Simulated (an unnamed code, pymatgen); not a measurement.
**What does AlGa2 look like in a diffractometer?**

```
sample
1.0
    3.5715637900     0.0000000000     0.0000000000
    0.0000000000     3.5715637900     0.0000000000
    0.0000000000     0.0000000000     8.1422420200
Ga Al
4 2
Direct
0.50000000 0.50000000 0.16643000
0.00000000 0.00000000 0.33357000
0.00000000 0.00000000 0.66643000
0.50000000 0.50000000 0.83357000
0.00000000 0.00000000 0.00000000
0.50000000 0.50000000 0.50000000
```

A made-up structure: cell and coordinates come from a r2SCAN relaxation of a made-up starting structure.

Q: Which lines appear with Mo Kα (mean) X-rays, λ = 0.71073 Å between 1° and 50°, and how strong are they (lines of intensity 1 or more; no thermal factor)?

| 2θ (°) | d (Å) | I | hkl |
| --- | --- | --- | --- |
| 10.015 | 4.0711 | 8.3 | 002 |
| 12.475 | 3.2707 | 20.7 | 101 |
| 16.178 | 2.5255 | 76.4 | 110 |
| 18.931 | 2.1609 | 100.0 | 103 |
| 19.063 | 2.1461 | 7.0 | 112 |
| 20.108 | 2.0356 | 1.6 | 004 |
| 22.957 | 1.7858 | 28.9 | 200 |
| 25.101 | 1.6354 | 3.1 | 202 |
| 25.915 | 1.5848 | 3.0 | 114 |
| 26.209 | 1.5674 | 5.6 | 211 |
| 27.754 | 1.4817 | 2.2 | 105 |
| 29.921 | 1.3766 | 51.3 | 213 |
| 30.362 | 1.3570 | 6.1 | 006 |
| 30.701 | 1.3424 | 1.7 | 204 |
| 32.690 | 1.2627 | 9.6 | 220 |
| 34.273 | 1.2061 | 1.1 | 222 |
| 34.588 | 1.1954 | 15.8 | 116 |
| 35.116 | 1.1780 | 1.1 | 301 |
| 36.316 | 1.1403 | 1.8 | 215 |
| 36.678 | 1.1294 | 12.8 | 310 |
| 38.046 | 1.0902 | 11.2 | 303 |
| 38.116 | 1.0883 | 1.5 | 312 |
| 38.404 | 1.0805 | 10.8 | 206 |
| 42.179 | 0.9876 | 1.1 | 314 |
| 42.371 | 0.9833 | 1.1 | 321 |
| 44.902 | 0.9305 | 11.6 | 323 |
| 45.215 | 0.9244 | 5.6 | 226 |
| 46.906 | 0.8929 | 2.4 | 400 |
| 47.808 | 0.8770 | 4.4 | 109 |
| 48.329 | 0.8681 | 8.4 | 316 |
| 49.939 | 0.8418 | 1.8 | 330 |

The strongest lines are 103 at 18.93°, 110 at 16.18° and 213 at 29.92°. These are simulated lines (pymatgen; kinematic powder X-ray diffraction, neutral independent atoms without anomalous dispersion, Lorentz-polarisation factor of an unpolarised beam without monochromator).

Intensity goes as |F|² × multiplicity × Lorentz-polarisation factor, with F = Σ f exp(−B s²) × Σ exp 2πi(hx + ky + lz) over the elements, s = sin θ/λ (f in electrons):

| hkl | s (Å⁻¹) | Ga: f·T × phase sum | Al: f·T × phase sum | abs F | m | LP | I |
| --- | --- | --- | --- | --- | --- | --- | --- |
| 103 | 0.231 | 23.81 × (4.00) | 8.69 × (2.00) | 112.6 | 8 | 71.0 | 100.0 |
| 004 | 0.246 | 23.30 × (-2.02) | 8.49 × (2.00) | 30.1 | 2 | 62.7 | 1.6 |
| 213 | 0.363 | 19.44 × (4.00) | 7.21 × (2.00) | 92.2 | 16 | 27.2 | 51.3 |

For 103, |F| is 100 % of what all atoms in phase would give; for 004 it is 27 %.

Give the powder pattern for neutrons of λ = 2.52 Å, 2θ from 10° to 90° (lines of intensity 0.1 or more; isotropic B of 0.64 Å² (Ga) and 0.59 Å² (Al)).

```
2θ (°)   d (Å)      I  hkl
36.058  4.0711    3.5  002
45.317  3.2707    9.6  101
59.857  2.5255   65.2  110
71.335  2.1609  100.0  103
71.905  2.1461    4.4  112
76.485  2.0356    1.1  004
89.752  1.7858   37.9  200
```

The strongest lines are 103 at 71.33°, 110 at 59.86° and 200 at 89.75°. Calculated with pymatgen: kinematic powder neutron diffraction, constant wavelength, bound coherent scattering lengths of natural elements, Lorentz factor 1/(sin² θ cos θ), nuclear scattering alone.

Scattering powers: Ga Z = 31, b = 7.288 fm and Al Z = 13, b = 3.449 fm.

Wall times of the underlying runs (AlGa2), all on 4 threads of AMD EPYC 9R14 (Zen 4), shared host:

| program | run | level | atoms | k-mesh | cutoff | wall time |
| --- | --- | --- | --- | --- | --- | --- |
| pymatgen | X-ray powder pattern | – | – | – | – | 1.4 s |
| pymatgen | neutron powder pattern | – | – | – | – | 1.1 s |
| unnamed code | cell relaxation | r2SCAN | 3 | 12×12×12 | 500 eV | 32 s |

[Logs are printed without paths, hosts, clocks, repeated set-up lines and the standing remarks that a program may print on its own settings, such as how far it seeks lower states.]

[A formula made up here can match a known compound.]
